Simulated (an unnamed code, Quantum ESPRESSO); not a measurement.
# Tuning the work function of Au(111), part 2 of 9

Aim: how a monolayer of each of several elements shifts the work function of Au(111).

Quantum ESPRESSO 7.5; plane-wave DFT, PBE, GBRV ultrasoft pseudopotentials; geometry by the unnamed code with PAW datasets.

So far. Step 2 (Relaxation with the unnamed code, clean face): The relaxation lowers the energy by 11 meV an atom. Held were the atoms numbered 1, 2 and 3; the forces quoted are those on the free ones.

## (3) Self-consistent run, clean face

Open boundaries by another road: assume_isolated = 'esm' with bc1, the slab centred on z = 0.

Level of this step: plane-wave DFT, PBE, GBRV ultrasoft pseudopotentials (Quantum ESPRESSO 7.5).

clean.esm.in

```
&control
  prefix = 'clean.esm'
  outdir = './out'
  pseudo_dir = './pseudo'
  calculation = 'scf'
  tprnfor = .true.
/
&system
  ibrav = 0
  nat = 5
  ntyp = 1
  ecutwfc = 40
  ecutrho = 200
  occupations = 'smearing'
  smearing = 'mv'
  degauss = 0.02
  assume_isolated = 'esm'
  esm_bc = 'bc1'
/
&electrons
  conv_thr = 1e-07
  mixing_beta = 0.4
  electron_maxstep = 120
  mixing_mode = 'local-TF'
/
ATOMIC_SPECIES
  Au  196.9666  au_pbe_v1.uspp.F.UPF
CELL_PARAMETERS angstrom
  2.88499566719813 0.00000000000000 0.00000000000000
  1.44249783359907 2.49847953760162 0.00000000000000
  0.00000000000000 0.00000000000000 25.42235639320000
ATOMIC_POSITIONS crystal
  Au  0.666666666667 0.666666666667 -0.190520249632
  Au  0.000000000000 0.000000000000 -0.097862076632
  Au  0.333333333333 0.333333333333 -0.005203903532
  Au  0.666666666667 0.666666666667 0.091513164264
  Au  -0.000000000000 0.000000000000 0.190520249632
K_POINTS automatic
  12 12 1 0 0 0
```

Launch:

```sh
$ OMP_NUM_THREADS=1 mpirun -n 4 pw.x -nk 4 -in clean.esm.in > clean.esm.out
```

Log:

```text
Program PWSCF v.7.5 starts
[citation notice left out]

     Parallel version (MPI & OpenMP), running on       4 processor cores
     Number of MPI processes:                 4
     Threads/MPI process:                     1

     MPI processes distributed on     1 nodes
[...]
Current dimensions of program PWSCF are:
     Max number of different atomic species (ntypx) = 10
     Max number of k-points (npk) =  40000
     Max angular momentum in pseudopotentials (lmaxx) =  4
     Message from routine setup:
     using ibrav=0 with symmetry is DISCOURAGED, use correct ibrav instead

     K-points division:     npool     =       4
     Subspace diagonalization in iterative solution of the eigenvalue problem:
     a serial algorithm will be used

     G-vector sticks info
     --------------------
     sticks:   dense  smooth     PW     G-vecs:    dense   smooth      PW
     Sum         421     313    109                59221    41965    7887

     Using Slab Decomposition

     bravais-lattice index     =            0
     lattice parameter (alat)  =       5.4519  a.u.
     unit-cell volume          =    1236.6117 (a.u.)^3
     number of atoms/cell      =            5
     number of atomic types    =            1
     number of electrons       =        55.00
     number of Kohn-Sham states=           34
     kinetic-energy cutoff     =      40.0000  Ry
     charge density cutoff     =     200.0000  Ry
     scf convergence threshold =      1.0E-07
     mixing beta               =       0.4000
     number of iterations used =            8  local-TF  mixing
     Exchange-correlation= SLA  PW   PBE  PBE
                           (   1   4   3   4   0   0   0)

     Effective Screening Medium Method
     =================================
     Boundary Conditions: Vacuum-Slab-Vacuum
     total charge in unit cell        =   0.0000
     grid points for fit at edges     =        4

     celldm(1)=   5.451852  celldm(2)=   0.000000  celldm(3)=   0.000000
     celldm(4)=   0.000000  celldm(5)=   0.000000  celldm(6)=   0.000000

     crystal axes: (cart. coord. in units of alat)
               a(1) = (   1.000000   0.000000   0.000000 )
               a(2) = (   0.500000   0.866025   0.000000 )
               a(3) = (   0.000000   0.000000   8.811922 )

     reciprocal axes: (cart. coord. in units 2 pi/alat)
               b(1) = (  1.000000 -0.577350  0.000000 )
               b(2) = (  0.000000  1.154701  0.000000 )
               b(3) = (  0.000000  0.000000  0.113483 )

     PseudoPot. # 1 for Au read from file:
     ./pseudo/au_pbe_v1.uspp.F.UPF
     Pseudo is Ultrasoft + core correction, Zval = 11.0
     Generated by new atomic code, or converted to UPF format
     Using radial grid of  985 points,  7 beta functions with:
                l(1) =   0
                l(2) =   0
                l(3) =   1
                l(4) =   1
                l(5) =   2
                l(6) =   2
                l(7) =   3
     Q(r) pseudized with  6 coefficients,  rinner =    1.900   1.900   1.900
                                                       1.900   1.900   1.900
                                                       1.900

     atomic species   valence    mass     pseudopotential
     Au               11.00   196.96660     Au( 1.00)

      6 Sym. Ops. (no inversion) found

   Cartesian axes

     site n.     atom                  positions (alat units)
         1        Au     tau(   1) = (   1.0000000   0.5773503  -1.6788496  )
         2        Au     tau(   2) = (   0.0000000   0.0000000  -0.8623530  )
         3        Au     tau(   3) = (   0.5000000   0.2886751  -0.0458564  )
         4        Au     tau(   4) = (   1.0000000   0.5773503   0.8064069  )
         5        Au     tau(   5) = (   0.0000000   0.0000000   1.6788496  )

     number of k points=    19  Marzari-Vanderbilt smearing, width (Ry)=  0.0200
                       cart. coord. in units 2pi/alat
        k(    1) = (   0.0000000   0.0000000   0.0000000), wk =   0.0138889
        k(    2) = (   0.0000000   0.0962250   0.0000000), wk =   0.0833333
        k(    3) = (   0.0000000   0.1924501   0.0000000), wk =   0.0833333
        k(    4) = (   0.0000000   0.2886751   0.0000000), wk =   0.0833333
        k(    5) = (   0.0000000   0.3849002   0.0000000), wk =   0.0833333
        k(    6) = (   0.0000000   0.4811252   0.0000000), wk =   0.0833333
        k(    7) = (   0.0000000  -0.5773503   0.0000000), wk =   0.0416667
        k(    8) = (   0.0833333   0.1443376   0.0000000), wk =   0.0833333
        k(    9) = (   0.0833333   0.2405626   0.0000000), wk =   0.1666667
        k(   10) = (   0.0833333   0.3367877   0.0000000), wk =   0.1666667
[...]
k(   19) = (   0.3333333  -0.5773503   0.0000000), wk =   0.0277778

     Dense  grid:    59221 G-vectors     FFT dimensions: (  25,  25, 225)

     Smooth grid:    41965 G-vectors     FFT dimensions: (  24,  24, 200)

     Check: negative core charge=   -0.000006

     Initial potential from superposition of free atoms

     starting charge      54.9994, renormalised to      55.0000

     negative rho (up, down):  4.644E-05 0.000E+00
     Starting wfcs are   45 randomized atomic wfcs

     Self-consistent Calculation

     iteration #  1     ecut=    40.00 Ry     beta= 0.40
     Davidson diagonalization with overlap
     ethr =  1.00E-02,  avg # of iterations =  7.5

     Threshold (ethr) on eigenvalues was too large:
     Diagonalizing with lowered threshold

     Davidson diagonalization with overlap
     ethr =  4.53E-04,  avg # of iterations =  6.6

     negative rho (up, down):  2.197E-03 0.000E+00

     total energy              =    -574.88029066 Ry
     estimated scf accuracy    <       0.27586068 Ry

     iteration #  2     ecut=    40.00 Ry     beta= 0.40
[...]
negative rho (up, down):  8.540E-03 0.000E+00

[...]
total energy              =    -574.83923073 Ry
     estimated scf accuracy    <       0.12158590 Ry

     iteration #  3     ecut=    40.00 Ry     beta= 0.40
[...]
c_bands:  2 eigenvalues not converged
     c_bands:  2 eigenvalues not converged
     c_bands:  1 eigenvalues not converged
     c_bands:  1 eigenvalues not converged
[...]
estimated scf accuracy    <       0.00014716 Ry

     iteration #  8     ecut=    40.00 Ry     beta= 0.40
[...]
negative rho (up, down):  3.467E-03 0.000E+00

[...]
total energy              =    -574.89111927 Ry
     estimated scf accuracy    <       0.00013425 Ry

     iteration #  9     ecut=    40.00 Ry     beta= 0.40
[...]
negative rho (up, down):  1.816E-03 0.000E+00

[...]
total energy              =    -574.89153400 Ry
     estimated scf accuracy    <       0.00009601 Ry

     iteration # 10     ecut=    40.00 Ry     beta= 0.40
[...]
negative rho (up, down):  1.803E-03 0.000E+00

[...]
total energy              =    -574.89147961 Ry
     estimated scf accuracy    <       0.00025488 Ry

     iteration # 11     ecut=    40.00 Ry     beta= 0.40
[...]
negative rho (up, down):  7.161E-04 0.000E+00

[...]
total energy              =    -574.89174127 Ry
     estimated scf accuracy    <       0.00010413 Ry

     iteration # 12     ecut=    40.00 Ry     beta= 0.40
[...]
negative rho (up, down):  3.711E-04 0.000E+00

[...]
total energy              =    -574.89191478 Ry
     estimated scf accuracy    <       0.00034027 Ry

     iteration # 13     ecut=    40.00 Ry     beta= 0.40
[...]
c_bands:  1 eigenvalues not converged
[...]
negative rho (up, down):  5.251E-04 0.000E+00

[...]
total energy              =    -574.89187456 Ry
     estimated scf accuracy    <       0.00009469 Ry

     iteration # 14     ecut=    40.00 Ry     beta= 0.40
[...]
negative rho (up, down):  6.631E-04 0.000E+00

[...]
total energy              =    -574.89186702 Ry
     estimated scf accuracy    <       0.00004138 Ry

[...]
iteration # 29     ecut=    40.00 Ry     beta= 0.40
[...]
negative rho (up, down):  7.056E-05 0.000E+00

[...]
total energy              =    -574.89211954 Ry
     estimated scf accuracy    <       0.00000265 Ry

     iteration # 30     ecut=    40.00 Ry     beta= 0.40
[...]
negative rho (up, down):  7.440E-05 0.000E+00

[...]
total energy              =    -574.89211709 Ry
     estimated scf accuracy    <       0.00000173 Ry

     iteration # 31     ecut=    40.00 Ry     beta= 0.40
[...]
negative rho (up, down):  7.046E-05 0.000E+00

[...]
total energy              =    -574.89211956 Ry
     estimated scf accuracy    <       0.00000138 Ry

     iteration # 32     ecut=    40.00 Ry     beta= 0.40
[...]
negative rho (up, down):  7.225E-05 0.000E+00

[...]
total energy              =    -574.89211749 Ry
     estimated scf accuracy    <       0.00000154 Ry

     iteration # 33     ecut=    40.00 Ry     beta= 0.40
[...]
negative rho (up, down):  7.122E-05 0.000E+00

[...]
total energy              =    -574.89211832 Ry
     estimated scf accuracy    <       0.00000113 Ry

     iteration # 34     ecut=    40.00 Ry     beta= 0.40
[...]
negative rho (up, down):  7.423E-05 0.000E+00

[...]
total energy              =    -574.89211654 Ry
     estimated scf accuracy    <       0.00000089 Ry

     iteration # 35     ecut=    40.00 Ry     beta= 0.40
[...]
negative rho (up, down):  7.289E-05 0.000E+00

[...]
total energy              =    -574.89211672 Ry
     estimated scf accuracy    <       0.00000026 Ry

     iteration # 36     ecut=    40.00 Ry     beta= 0.40
[...]
negative rho (up, down):  7.267E-05 0.000E+00

[...]
End of self-consistent calculation

          k = 0.0000 0.0000 0.0000 (  5401 PWs)   bands (ev):

   -14.6167 -13.7154 -12.8090 -12.3834 -12.1648 -10.0019  -9.8872  -9.8391
    -9.8391  -9.7156  -9.7156  -9.5842  -9.5842  -9.4792  -9.3454  -9.3454
    -9.0990  -9.0990  -8.3996  -8.3640  -8.3640  -8.1589  -8.1589  -7.8003
    -7.8003  -7.3789  -7.3789  -7.2246  -7.2246  -6.1964  -5.2427  -1.2566
    -0.6920  -0.5484

          k = 0.0000 0.0962 0.0000 (  5377 PWs)   bands (ev):

   -14.4040 -13.5057 -12.6016 -12.1931 -11.9643 -10.1040  -9.9936  -9.9153
    -9.7229  -9.7078  -9.6482  -9.6073  -9.5406  -9.4533  -9.3681  -9.2228
    -9.1736  -8.9735  -8.8219  -8.4623  -8.4450  -8.1557  -8.1120  -7.8066
    -7.7677  -7.6228  -7.3831  -7.2206  -7.2094  -5.7677  -4.6265  -1.1340
    -0.5431  -0.3903

          k = 0.0000 0.1925 0.0000 (  5343 PWs)   bands (ev):

   -13.8048 -12.9332 -12.0621 -11.7080 -11.4473 -10.4321 -10.1936 -10.1144
    -9.8697  -9.7596  -9.5836  -9.4527  -9.4061  -9.3149  -9.3001  -9.1997
    -9.0805  -8.9156  -8.6952  -8.6668  -8.4658  -8.3534  -8.1593  -8.1065
    -7.8261  -7.6449  -7.3992  -7.2094  -6.6492  -5.0310  -3.3794  -0.7601
    -0.0814   0.0948

          k = 0.0000 0.2887 0.0000 (  5292 PWs)   bands (ev):

   -12.9817 -12.2450 -11.6138 -11.3074 -11.0065 -10.8118 -10.4008 -10.2061
    -9.9955  -9.7599  -9.6273  -9.4298  -9.3269  -9.2114  -9.0086  -8.8492
    -8.8461  -8.7045  -8.5324  -8.5017  -8.2735  -8.1488  -8.0828  -7.9218
    -7.8010  -7.4245  -7.3359  -7.1934  -6.0344  -4.2818  -1.9521  -0.0905
     0.7194   0.9224

          k = 0.0000 0.3849 0.0000 (  5282 PWs)   bands (ev):

   -12.3477 -11.8941 -11.6177 -11.3959 -11.1713 -10.9814 -10.6821 -10.1192
    -9.9188  -9.6891  -9.4450  -9.3822  -9.2912  -8.8389  -8.7116  -8.3168
    -8.2964  -8.1585  -7.9433  -7.8797  -7.8029  -7.7737  -7.6440  -7.5181
    -7.4305  -7.2854  -7.1490  -6.8371  -5.2533  -3.4167  -0.6400   0.9020
     1.4276   1.7755

          k = 0.0000 0.4811 0.0000 (  5238 PWs)   bands (ev):

   -12.1855 -11.9510 -11.6607 -11.5981 -11.3557 -11.0967 -10.8790 -10.2187
    -9.9353  -9.8355  -9.5598  -9.1369  -8.9081  -8.8287  -8.2543  -8.0961
    -7.7739  -7.6527  -7.3896  -7.3283  -7.3198  -7.2115  -7.1103  -6.9335
    -6.7628  -6.7279  -6.2117  -5.5745  -4.0568  -2.2453  -1.5064  -0.8165
     0.0924   1.1682

[...]
the Fermi energy is    -5.2759 ev

!    total energy              =    -574.89211658 Ry
     estimated scf accuracy    <       0.00000003 Ry
     smearing contrib. (-TS)   =      -0.00032296 Ry
     internal energy E=F+TS    =    -574.89179362 Ry

     The total energy is F=E-TS. E is the sum of the following terms:
     one-electron contribution =   11155.85194135 Ry
     hartree contribution      =   -5550.61379664 Ry
     xc contribution           =    -311.14665566 Ry
     ewald contribution        =   -5868.98328267 Ry

     convergence has been achieved in  36 iterations

     negative rho (up, down):  7.267E-05 0.000E+00

     Forces acting on atoms (cartesian axes, Ry/au):

     atom    1 type  1   force =     0.00000000    0.00000000   -0.01912048
     atom    2 type  1   force =     0.00000000    0.00000000    0.00536047
     atom    3 type  1   force =     0.00000000    0.00000000    0.01406100
     atom    4 type  1   force =     0.00000000    0.00000000    0.00046661
     atom    5 type  1   force =     0.00000000    0.00000000   -0.00070242

     Total force =     0.024346     Total SCF correction =     0.001236

[...]
=------------------------------------------------------------------------------=
   JOB DONE.
=------------------------------------------------------------------------------=
[...]
```

This step gave:

```
free energy                                                    : -7821.8057 eV
Fermi energy                                                   : -5.276 eV
vacuum line at the lower end of the cell, over the Fermi level : 5.217 eV
vacuum line at the upper end of the cell, over the Fermi level : 5.335 eV
```

The potential energy, planar mean oscillates, so the rows of the table below give means over windows of 1.24 Å about each position, cut where the curve ends. Its maxima inside the range that stand out by 2 % of the span (Å: eV): -4.9: -1.80, -3.7: 0.403, -2.5: -2.17, -1.4: 0.344, -0.1: -2.07, 1.1: 1.08, 2.4: -2.10, 3.6: 1.58, 4.9: -1.64. Its minima: -5.2: -2.46, -4.4: -2.66, -2.9: -3.02, -2.0: -2.99, -0.6: -2.92, 0.3: -2.87, 1.9: -2.85, 2.7: -2.84, 4.4: -2.43, 5.2: -2.28.

Electrostatic potential energy of an electron; zero at the Fermi level. Potential energy, planar mean against z; means over each step:

```csv
z (Å),"potential energy, planar mean (eV)"
-12.03,5.22
-10.79,5.22
-9.55,5.22
-8.31,5.21
-7.07,5.01
-5.83,0.978
-4.59,-2.09
-3.35,-1.30
-2.11,-2.22
-0.87,-1.46
0.37,-1.78
1.61,-1.23
2.85,-1.66
4.09,-0.696
5.33,-1.12
6.57,4.51
7.81,5.31
9.05,5.33
10.29,5.33
11.53,5.33
```

The vacuum levels are read from the outermost 0.7 Å of the cell on either side.

The run needed 36 iterations to bring the estimated error under 1e-07 Ry; the largest force on any atom, held or free, is 0.49 eV/Å.

Inside the slab this potential holds the local part of the pseudopotentials, which can be repulsive at the nuclei; only its value in the vacuum has a meaning of its own.

[end of part 2 of 9]

[Logs are printed without paths, hosts, clocks, repeated set-up lines and the standing remarks that a program may print on its own settings, such as how far it seeks lower states.]

[Hosts, paths, dates, database ids (printed as entryN), source tags and the programs' standing remarks are cut or masked in the printed files.]

[Maps of the electrostatic potential energy from the unnamed code leave out the sawtooth potential of an applied field or a dipole correction, so their vacuum need not be flat; planar profiles and work functions include it.]
